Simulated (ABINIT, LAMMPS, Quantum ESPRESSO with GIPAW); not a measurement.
# Si11B2O25: predicting 17O and 29Si parameters site by site

The model is an amorphous boron-doped silica of 38 atoms, Si11B2O25, relaxed by DFT.

| atom | surroundings | further | mean bond (Å) | bridge angle (°) |
| --- | --- | --- | --- | --- |
| Si1 | Q4 | next 4 Si | 1.632 | 131 |
| Si2 | Q4 | next 4 Si | 1.637 | 130 |
| Si3 | Q4 | next 1 B, 3 Si | 1.638 | 142 |
| Si4 | Q4 | next 1 B, 3 Si | 1.640 | 140 |
| Si5 | Q4 | next 1 B, 3 Si | 1.637 | 137 |
| Si6 | Q4 | next 1 B, 3 Si | 1.625 | 138 |
| Si7 | Q4 | next 1 B, 3 Si | 1.634 | 133 |
| Si8 | Q4 | next 4 Si | 1.644 | 142 |
| Si9 | Q4 | next 4 Si | 1.638 | 138 |
| Si10 | Q4 | next 1 B, 3 Si | 1.631 | 136 |
| Si11 | Q4 | next 4 Si | 1.638 | 139 |
| O14 | bridging Si-O-Si | - | 1.641 | 135 |
| O15 | bridging Si-O-Si | - | 1.640 | 135 |
| O16 | bridging B-O-Si | - | 1.513 | 128 |
| O17 | bridging Si-O-Si | - | 1.635 | 132 |
| O18 | bridging Si-O-Si | - | 1.625 | 135 |
| O19 | bridging Si-O-Si | - | 1.630 | 143 |
| O20 | bridging Si-O-Si | - | 1.637 | 126 |
| O21 | bridging Si-O-Si | - | 1.644 | 128 |
| O22 | bridging B-O-Si | - | 1.506 | 126 |
| O23 | bridging Si-O-Si | - | 1.642 | 141 |
| O24 | bridging B-O-Si | - | 1.509 | 135 |
| O25 | bridging Si-O-Si | - | 1.630 | 139 |
| O26 | bridging Si-O-Si | - | 1.634 | 136 |
| O27 | bridging Si-O-Si | - | 1.638 | 128 |
| O28 | bridging Si-O-Si | - | 1.630 | 135 |
| O29 | bridging Si-O-Si | - | 1.645 | 164 |
| O30 | bridging Si-O-Si | - | 1.644 | 124 |
| O31 | bridging Si-O-Si | - | 1.634 | 131 |
| O32 | bridging Si-O-Si | - | 1.631 | 144 |
| O33 | bridging Si-O-Si | - | 1.638 | 125 |
| O34 | bridging B-O-Si | - | 1.512 | 131 |
| O35 | bridging Si-O-Si | - | 1.613 | 154 |
| O36 | bridging B-O-Si | - | 1.498 | 153 |
| O37 | bridging B-O-Si | - | 1.501 | 147 |
| O38 | bridging Si-O-Si | - | 1.650 | 143 |

Estimate the calculated NMR parameters of the sites listed (PBE; shieldings by GIPAW, field gradients by a separate PAW run).

Reference lines, from the same functional and files: 17O: δ = (262.7 − σ) / 1.179, zero at liquid water, fitted to 6 measured sites in Al2O3, Li2SO4·H2O, MgO and SiO2, with a scatter of 5.2 ppm (standard error over the points kept); 29Si: δ = (302.9 − σ) / 1.311, zero at TMS, fitted to 7 measured sites in BaSiO3, Li2Si2O5, LiAlSi2O6, SiO2, SrLi2SiO4 and Zn4Si2O7(OH)2·H2O, with a scatter of 0.98 ppm (standard error over the points kept). Those crystals were relaxed in atoms and cell by pw.x. The σ that goes into the lines is σ_iso plus the shape term of a spherical sample, 6.8 ppm here. No line is used for 11B: fewer than four measured compounds were at hand. The silicon line rests on four-coordinate oxides alone.

σ_iso holds no macroscopic shape term. C_Q is for 17O.

| atom | σ_iso (ppm) | span (ppm) | δ_iso (ppm) | C_Q (MHz) | η_Q |
| --- | --- | --- | --- | --- | --- |
| Si1 | 419.4 | 42.5 | -94.0 | - | - |
| Si2 | 417.9 | 50.9 | -92.9 | - | - |
| Si3 | 434.0 | 14.5 | -105.2 | - | - |
| Si4 | 428.3 | 29.9 | -100.8 | - | - |
| Si5 | 425.0 | 22.0 | -98.3 | - | - |
| Si6 | 430.1 | 15.3 | -102.2 | - | - |
| Si7 | 422.2 | 25.7 | -96.2 | - | - |
| Si8 | 432.6 | 24.6 | -104.1 | - | - |
| Si9 | 426.1 | 33.9 | -99.2 | - | - |
| Si10 | 427.5 | 22.9 | -100.2 | - | - |
| Si11 | 429.1 | 27.9 | -101.5 | - | - |
| O14 | 189.7 | - | 56.1 | -5.08 | 0.26 |
| O15 | 203.7 | - | 44.2 | -5.45 | 0.24 |
| O16 | 164.2 | - | 77.7 | -5.26 | 0.40 |
| O17 | 210.6 | - | 38.4 | -5.23 | 0.31 |
| O18 | 204.0 | - | 44.0 | -4.81 | 0.43 |
| O19 | 200.5 | - | 47.0 | -5.49 | 0.16 |
| O20 | 203.2 | - | 44.7 | -4.98 | 0.51 |
| O21 | 193.2 | - | 53.2 | -4.70 | 0.42 |
| O22 | 167.5 | - | 75.0 | 4.94 | 0.99 |
| O23 | 212.3 | - | 37.0 | -5.69 | 0.21 |
| O24 | 174.3 | - | 69.2 | -5.32 | 0.39 |
| O25 | 212.7 | - | 36.7 | -5.37 | 0.27 |
| O26 | 213.5 | - | 35.9 | -5.26 | 0.37 |
| O27 | 204.9 | - | 43.2 | -4.87 | 0.38 |
| O28 | 204.2 | - | 43.9 | -5.00 | 0.53 |
| O29 | 206.8 | - | 41.7 | -6.37 | 0.04 |
| O30 | 196.6 | - | 50.3 | -5.12 | 0.56 |
| O31 | 192.9 | - | 53.5 | -4.82 | 0.26 |
| O32 | 205.4 | - | 42.8 | -5.34 | 0.18 |
| O33 | 190.4 | - | 55.6 | -4.50 | 0.63 |
| O34 | 170.5 | - | 72.4 | -5.30 | 0.38 |
| O35 | 203.1 | - | 44.8 | -5.43 | 0.26 |
| O36 | 186.3 | - | 59.0 | -6.02 | 0.50 |
| O37 | 188.6 | - | 57.1 | -6.08 | 0.62 |
| O38 | 199.2 | - | 48.1 | -5.80 | 0.18 |

Over the 11 sites of class Q4, δ_iso falls with the mean bridging angle, by 0.92 ppm for each degree (correlation -0.96). The shares of structural units belong to this one small cell, cooled at 50 K/ps, and are not those of a real glass. In tests on quartz and corundum these datasets gave field gradients at O and Al 7 to 9 % below those of a second PAW code. The response used a single k-point, (¼, ¼, ¼). In tests on three oxide cells of about 25 atoms that left errors of 1 to 3.5 ppm on Si and Al, under 1 ppm on B, Li and H and 5 to 12 ppm on O (r.m.s., against a shifted 2×2×2 mesh); other nuclei were not tested. Spans missed by up to 10 ppm on Si and Al and by tens of ppm on O, so none are given for anions.

Measured cost of this study's runs, whether or not they are used above (PBE, Si11B2O25, 38 atoms), all on 4 MPI ranks of Arm Neoverse V2, shared host:

| program | run | k-mesh | cutoff | wall time |
| --- | --- | --- | --- | --- |
| Quantum ESPRESSO's pw.x | SCF | 1×1×1 | 50 Ry | 2.6 min |
| Quantum ESPRESSO's gipaw.x | NMR shieldings | 1×1×1 | 50 Ry | 15 min |

Each time is that of one step. Some steps read the files of earlier runs, which need not all be listed here.

[Hosts, paths, dates, database ids (printed as entryN), source tags and the programs' standing remarks are cut or masked in the printed files.]

[Where a shifted k mesh is named, it is that of the shielding runs; field gradients and relaxations by the unnamed code can have run on the unshifted mesh.]

[This study's Quantum ESPRESSO runs used a patched development version (8.0dev).]
